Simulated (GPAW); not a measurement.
# 1T-HgBr2 monolayer: work function by functional and basis

How far do functional and basis move the work function of 1T-HgBr2 monolayer? Where a layer proves gapped, the work function hangs on where the smearing puts the Fermi level, and the band edges take its place.

Program: GPAW 26.7.0. Level of theory: GPAW, PAW setups; layer in a repeated cell with vacuum, relaxation of atoms and in-plane cell, in the first sound run; inputs show where later runs differ. Results are calculated unless marked as measured.

This is a report of a sequence of runs, with most program output left out.

## Step 1: Starting point

The cell holds 3 atoms: 2 Br and 1 Hg. Its edges and angles: a = 3.444 Å, b = 3.444 Å, c = 16.944 Å, α = 90.0°, β = 90.0°, γ = 120.0°. Vacuum lies along c.

As a file:

```cif
data_structure
_symmetry_space_group_name_H-M 'P 1'
_symmetry_Int_Tables_number 1
_cell_length_a 3.4439
_cell_length_b 3.4439
_cell_length_c 16.9443
_cell_angle_alpha 90.000
_cell_angle_beta 90.000
_cell_angle_gamma 120.000
_cell_volume 174.04
loop_
_atom_site_label
_atom_site_type_symbol
_atom_site_fract_x
_atom_site_fract_y
_atom_site_fract_z
_atom_site_occupancy
Br1 Br 0.66667 0.33333 0.41312 1
Hg2 Hg 0.00000 0.00000 0.50000 1
Br3 Br 0.33333 0.66667 0.58688 1
```

## Step 2: Relaxing the atoms

The atoms are relaxed first, since the surface dipole, and with it the work function, follows the positions of the outer layers.

run.py

```python
import json
import numpy as np
from ase import Atoms
from ase.filters import FrechetCellFilter
from ase.optimize import BFGS
from gpaw import GPAW, PW

slab = Atoms(
    ['Br', 'Hg', 'Br'],
    positions=[
        [1.72193, 0.99416, 7.00000],
        [0.00000, 0.00000, 8.47217],
        [-0.00000, 1.98832, 9.94433]],
    cell=[[3.44386, 0.0, 0.0], [-1.72193, 2.98247, 0.0], [0.0, 0.0, 16.9443]],
    pbc=[True, True, True])

slab.calc = GPAW(mode=PW(600), xc='PBE', kpts={'size': (9, 9, 1), 'gamma': True},
                 occupations={'name': 'fermi-dirac', 'width': 0.05}, nbands='160%',
                 convergence={'density': 1e-05}, maxiter=200,
                 symmetry={'tolerance': 1e-3}, txt='slab.txt')
result = {}
# The in-plane cell is free; stress needs a cell that repeats along all three vectors
path = []
opt = BFGS(FrechetCellFilter(slab, mask=[1, 1, 0, 0, 0, 1]), maxstep=0.2)
opt.attach(lambda: path.append((slab.get_potential_energy(), slab.positions.tolist(), slab.get_forces().tolist())))
result['relaxed'] = bool(opt.run(fmax=0.02, steps=45))
result['path'] = path
result['cell'] = slab.cell.tolist()
print('in-plane lattice', slab.cell.cellpar().round(4)[[0, 1, 5]])
energy = slab.get_potential_energy()
fermi = slab.calc.get_fermi_level()
v = slab.calc.get_electrostatic_potential().mean((0, 1)) - fermi
n = slab.calc.get_pseudo_density().mean((0, 1))
L = slab.cell[2, 2]
z = np.arange(len(v)) * L / len(v)
low, high = slab.positions[:, 2].min(), slab.positions[:, 2].max()
below, above = np.interp([low - 4.8, high + 4.8], z, v)
slopes = [np.interp(x, z, np.gradient(v, z)) for x in (low - 4.8, high + 4.8)]
eps = np.array([[slab.calc.get_eigenvalues(k, s) for k in range(len(slab.calc.get_ibz_k_points()))]
                for s in range(slab.calc.get_number_of_spins())]) - fermi
top, bottom = eps[eps < 0].max(), eps[eps > 0].min()
dipole = slab.get_dipole_moment()[2]
print(f'energy {energy:.4f} eV, Fermi level {fermi:.4f} eV, dipole {dipole:.5f} e A')
print(f'potential 4.8 A off the faces, from the Fermi level: lower {below:.4f} eV, upper {above:.4f} eV')
print(f'slope of the potential there: lower {slopes[0]:.5f}, upper {slopes[1]:.5f} eV/A')
print(f'nearest levels on the mesh: {top:.4f} and {bottom:.4f} eV')
print('magnetic moment', round(slab.get_magnetic_moment(), 3))
result.update(energy=energy, fermi=fermi, dipole=dipole, below=below, above=above, slopes=slopes, edges=[top, bottom],
              z=z.tolist(), v=v.tolist(), n=n.tolist(), positions=slab.positions.tolist(),
              forces=slab.get_forces(apply_constraint=False).tolist(), moments=slab.get_magnetic_moments().tolist())
json.dump(result, open('result.json', 'w'))
```

Started as:

```sh
$ OMP_NUM_THREADS=1 OPENBLAS_NUM_THREADS=1 python run.py
```

Elapsed: 17 min, on 1 thread of Arm Neoverse N1, shared host; peak memory 0.39 GiB.

This step gave:

- dipole along the normal: 3.51e-4 e·Å
- levels nearest the Fermi level on the mesh: -1.138, 0.9775 eV from the Fermi level

The electrostatic potential energy of an electron (without an applied field's), less the Fermi level, planar mean by z:

```
z (Å)  electrostatic potential energy of an electron (without an applied field's), less the Fermi level, planar mean (eV)
  0.0                                                                                                                5.91
  0.5                                                                                                                5.91
  1.0                                                                                                                5.91
  1.5                                                                                                                5.91
  2.0                                                                                                                5.91
  2.5                                                                                                                5.91
  3.0                                                                                                                5.91
  3.5                                                                                                                5.91
  4.0                                                                                                                5.91
  4.5                                                                                                                5.89
  5.0                                                                                                                5.81
  5.5                                                                                                                5.43
  6.0                                                                                                                3.61
  6.5                                                                                                               -3.42
  7.0                                                                                                               -8.58
  7.5                                                                                                               -2.10
  8.0                                                                                                               -4.67
  8.5                                                                                                               -9.96
  9.0                                                                                                               -3.86
  9.5                                                                                                               -2.62
 10.0                                                                                                               -8.89
 10.5                                                                                                               -2.30
 11.0                                                                                                                3.96
 11.5                                                                                                                5.51
 12.0                                                                                                                5.83
 12.5                                                                                                                5.89
 13.0                                                                                                                5.91
 13.5                                                                                                                5.91
 14.0                                                                                                                5.91
 14.5                                                                                                                5.91
 15.0                                                                                                                5.91
 15.5                                                                                                                5.91
 16.0                                                                                                                5.91
 16.5                                                                                                                5.91
```

Pseudo valence density, planar mean against z:

z (Å), pseudo valence density, planar mean (e/Å³) and a bar from the least value:
```
     0.00       0.00 
     0.53       0.00 
     0.88       0.00 
     1.41       0.00 
     1.77       0.00 
     2.29       0.00 
     2.65       0.00 
     3.18       0.00 
     3.71       0.00 
     4.06       0.00 
     4.59       0.00 
     4.94       0.00 
     5.47       0.02 #
     5.82       0.07 ##
     6.35       0.24 ######
     6.88       0.26 #######
     7.24       0.31 ########
     7.77       0.35 #########
     8.12       0.76 ####################
     8.65       1.12 ##############################
     9.00       0.47 #############
     9.53       0.32 #########
     9.88       0.28 ########
    10.41       0.27 #######
    10.94       0.12 ###
    11.30       0.04 #
    11.83       0.01 
    12.18       0.00 
    12.71       0.00 
    13.06       0.00 
    13.59       0.00 
    14.12       0.00 
    14.47       0.00 
    15.00       0.00 
    15.36       0.00 
    15.89       0.00 
    16.24       0.00 
    16.77       0.00
```

The relaxation lowered the energy of the cell by 3.53 eV (energies extrapolated to zero smearing; the optimiser's log prints free energies). The largest force left on a free atom is 0.0025 eV/Å.

## Step 3: Plane waves, PBE

With the geometry fixed, the planar mean of the potential gives the vacuum level on each side.

This step: GPAW, PAW setups; slab in vacuum (GPAW 26.7.0).

The cell differs from the one that the last finished run ended in (c 16.944 → 17.171 Å).

run.py, as its differences from that of step 2:

```diff
@@ -3,4 +3,2 @@
 from ase import Atoms
-from ase.filters import FrechetCellFilter
-from ase.optimize import BFGS
 from gpaw import GPAW, PW
@@ -10,21 +8,14 @@
     positions=[
-        [1.72193, 0.99416, 7.00000],
-        [0.00000, 0.00000, 8.47217],
-        [-0.00000, 1.98832, 9.94433]],
-    cell=[[3.44386, 0.0, 0.0], [-1.72193, 2.98247, 0.0], [0.0, 0.0, 16.9443]],
-    pbc=[True, True, True])
+        [2.07273, 1.19669, 7.00000],
+        [-0.00000, -0.00000, 8.58559],
+        [0.00000, 2.39339, 10.17117]],
+    cell=[[4.14546, -0.0, 0.0], [-2.07273, 3.59007, 0.0], [0.0, 0.0, 17.1712]],
+    pbc=[True, True, False])
 
-slab.calc = GPAW(mode=PW(600), xc='PBE', kpts={'size': (9, 9, 1), 'gamma': True},
+slab.calc = GPAW(mode=PW(400), xc='PBE', kpts={'size': (9, 9, 1), 'gamma': True},
                  occupations={'name': 'fermi-dirac', 'width': 0.05}, nbands='160%',
                  convergence={'density': 1e-05}, maxiter=200,
+                 poissonsolver={'dipolelayer': 'xy'},
                  symmetry={'tolerance': 1e-3}, txt='slab.txt')
 result = {}
-# The in-plane cell is free; stress needs a cell that repeats along all three vectors
-path = []
-opt = BFGS(FrechetCellFilter(slab, mask=[1, 1, 0, 0, 0, 1]), maxstep=0.2)
-opt.attach(lambda: path.append((slab.get_potential_energy(), slab.positions.tolist(), slab.get_forces().tolist())))
-result['relaxed'] = bool(opt.run(fmax=0.02, steps=45))
-result['path'] = path
-result['cell'] = slab.cell.tolist()
-print('in-plane lattice', slab.cell.cellpar().round(4)[[0, 1, 5]])
 energy = slab.get_potential_energy()
```

Wall time 50 s (1 thread); peak memory 0.2 GiB.

Numbers from this step:

- dipole along the normal: -3.10e-4 e·Å
- levels nearest the Fermi level on the mesh: -1.129, 0.9849 eV from the Fermi level
- upper work function: 5.925 eV
- lower work function: 5.921 eV
- upper ionisation energy: 7.054 eV

Table of electrostatic potential energy of an electron (without an applied field's), less the Fermi level, planar mean by z:

z (Å), electrostatic potential energy of an electron (without an applied field's), less the Fermi level, planar mean (eV) and a bar from the least value:
```
      0.0        5.9 ##############################
      0.5        5.9 ##############################
      1.0        5.9 ##############################
      1.5        5.9 ##############################
      2.0        5.9 ##############################
      2.5        5.9 ##############################
      3.0        5.9 ##############################
      3.5        5.9 ##############################
      4.0        5.9 ##############################
      4.5        5.9 ##############################
      5.0        5.9 ##############################
      5.5        5.6 #############################
      6.0        4.3 ###########################
      6.5       -1.2 ################
      7.0       -8.9 ##
      7.5       -3.2 ############
      8.0       -3.2 #############
      8.5       -9.7 
      9.0       -5.5 ########
      9.5       -1.8 ###############
     10.0       -8.0 ###
     10.5       -4.6 ##########
     11.0        3.1 #########################
     11.5        5.3 #############################
     12.0        5.8 ##############################
     12.5        5.9 ##############################
     13.0        5.9 ##############################
     13.5        5.9 ##############################
     14.0        5.9 ##############################
     14.5        5.9 ##############################
     15.0        5.9 ##############################
     15.5        5.9 ##############################
     16.0        5.9 ##############################
     16.5        5.9 ##############################
     17.0        5.9 ##############################
```

Pseudo valence density, planar mean against z:

| z (Å) | pseudo valence density, planar mean (e/Å³) |
| --- | --- |
| 3 | 6.8e-6 |
| 4 | 1.7e-4 |
| 5 | 0.00397 |
| 6 | 0.0871 |
| 7 | 0.267 |
| 8 | 0.442 |
| 9 | 0.646 |
| 10 | 0.285 |
| 11 | 0.140 |
| 12 | 0.00663 |
| 13 | 3.0e-4 |
| 14 | 1.3e-5 |

The layer is gapped, so the Fermi level lies somewhere inside the gap, set by smearing and numerics, and these work functions are no property of the material; the band edges below the vacuum level are. The potential is flat to 7.0e-5 eV/Å where it is read, so the vacuum is wide enough.

## Step 4: Self-consistent run: xc = "revPBE"

The same geometry under revPBE, to see how far the functional moves the levels against the vacuum.

run.py, as its differences from that of step 3:

```diff
@@ -14,3 +14,3 @@
 
-slab.calc = GPAW(mode=PW(400), xc='PBE', kpts={'size': (9, 9, 1), 'gamma': True},
+slab.calc = GPAW(mode=PW(400), xc='revPBE', kpts={'size': (9, 9, 1), 'gamma': True},
                  occupations={'name': 'fermi-dirac', 'width': 0.05}, nbands='160%',
```

Elapsed: 49 s, on 1 thread; peak memory 0.2 GiB.

Numbers from this step:

```yaml
levels_nearest_the_fermi_level_on_the_mesh: -1.192, 0.9978 eV from the Fermi level
upper_work_function: 5.791 eV
lower_work_function: 5.787 eV
upper_ionisation_energy: 6.982 eV
```

Electrostatic potential energy of an electron (without an applied field's), less the Fermi level, planar mean against z:

| z (Å) | electrostatic potential energy of an electron (without an applied field's), less the Fermi level, planar mean (eV) |
| --- | --- |
| 0 | 5.79 |
| 1 | 5.79 |
| 2 | 5.79 |
| 3 | 5.79 |
| 4 | 5.78 |
| 5 | 5.72 |
| 6 | 4.17 |
| 7 | -9.05 |
| 8 | -3.30 |
| 9 | -5.68 |
| 10 | -8.14 |
| 11 | 3.01 |
| 12 | 5.67 |
| 13 | 5.79 |
| 14 | 5.79 |
| 15 | 5.79 |
| 16 | 5.79 |
| 17 | 5.79 |

Table of pseudo valence density, planar mean by z:

```csv
z (Å),"pseudo valence density, planar mean (e/Å³)"
3,7.3e-6
4,1.8e-4
5,0.00391
6,0.0872
7,0.267
8,0.442
9,0.645
10,0.285
11,0.140
12,0.00654
13,3.0e-4
14,1.4e-5
```

Force by atom:

```csv
atom,x (eV/Å),y (eV/Å),z (eV/Å),size
Br1,0.000,0.000,-0.159,0.159
Hg2,0.000,0.000,0.000,0.000
Br3,0.000,0.000,0.159,0.159
```

The highest filled level lies 1.19 eV under the Fermi level, so the ionisation energy from the upper face is 5.791 + 1.19 = 6.982 eV, against 7.054 eV in the base run.

## Step 5: Self-consistent run: xc = "RPBE"

The same geometry under RPBE, to see how far the functional moves the levels against the vacuum.

run.py, as its differences from that of step 4:

```diff
@@ -14,3 +14,3 @@
 
-slab.calc = GPAW(mode=PW(400), xc='revPBE', kpts={'size': (9, 9, 1), 'gamma': True},
+slab.calc = GPAW(mode=PW(400), xc='RPBE', kpts={'size': (9, 9, 1), 'gamma': True},
                  occupations={'name': 'fermi-dirac', 'width': 0.05}, nbands='160%',
```

Elapsed: 50 s, on 1 thread; peak memory 0.2 GiB.

Numbers from this step:

| Item | Value |
| --- | --- |
| dipole along the normal | -3.09e-4 e·Å |
| levels nearest the Fermi level on the mesh | -1.242, 0.9570 eV from the Fermi level |
| upper work function | 5.751 eV |
| lower work function | 5.747 eV |
| upper ionisation energy | 6.993 eV |

The highest filled level lies 1.24 eV under the Fermi level, so the ionisation energy from the upper face is 5.751 + 1.24 = 6.993 eV, against 7.054 eV in the base run.

## Step 6: Self-consistent run: xc = "LDA"

The same geometry under LDA, to see how far the functional moves the levels against the vacuum.

run.py, as its differences from that of step 5:

```diff
@@ -14,3 +14,3 @@
 
-slab.calc = GPAW(mode=PW(400), xc='RPBE', kpts={'size': (9, 9, 1), 'gamma': True},
+slab.calc = GPAW(mode=PW(400), xc='LDA', kpts={'size': (9, 9, 1), 'gamma': True},
                  occupations={'name': 'fermi-dirac', 'width': 0.05}, nbands='160%',
```

Wall time 47 s (1 thread); peak memory 0.2 GiB.

This step gave:

* dipole along the normal: -3.10e-4 e·Å
* levels nearest the Fermi level on the mesh: -1.017, 0.9272 eV from the Fermi level
* upper work function: 6.232 eV
* lower work function: 6.229 eV
* upper ionisation energy: 7.249 eV

Table of electrostatic potential energy of an electron (without an applied field's), less the Fermi level, planar mean by z:

z (Å), electrostatic potential energy of an electron (without an applied field's), less the Fermi level, planar mean (eV) and a bar from the least value:
```
      0.0       6.23 ##############################
      0.5       6.23 ##############################
      1.0       6.23 ##############################
      1.5       6.23 ##############################
      2.0       6.23 ##############################
      2.5       6.23 ##############################
      3.0       6.23 ##############################
      3.5       6.23 ##############################
      4.0       6.23 ##############################
      4.5       6.21 ##############################
      5.0       6.16 ##############################
      5.5       5.90 #############################
      6.0       4.61 ###########################
      6.5      -0.89 ################
      7.0      -8.52 #
      7.5      -2.81 #############
      8.0      -2.73 #############
      8.5      -9.30 
      9.0      -5.10 ########
      9.5      -1.41 ###############
     10.0      -7.60 ###
     10.5      -4.22 ##########
     11.0       3.45 #########################
     11.5       5.66 #############################
     12.0       6.12 ##############################
     12.5       6.21 ##############################
     13.0       6.23 ##############################
     13.5       6.23 ##############################
     14.0       6.23 ##############################
     14.5       6.23 ##############################
     15.0       6.23 ##############################
     15.5       6.23 ##############################
     16.0       6.23 ##############################
     16.5       6.23 ##############################
     17.0       6.23 ##############################
```

The highest filled level lies 1.02 eV under the Fermi level, so the ionisation energy from the upper face is 6.232 + 1.02 = 7.249 eV, against 7.054 eV in the base run.

[end of part 1 of 2]

[Logs are printed without paths, hosts, clocks, repeated set-up lines and the standing remarks that a program may print on its own settings, such as how far it seeks lower states.]

[Hosts, paths, dates, database ids (printed as entryN), source tags and the programs' standing remarks are cut or masked in the printed files.]
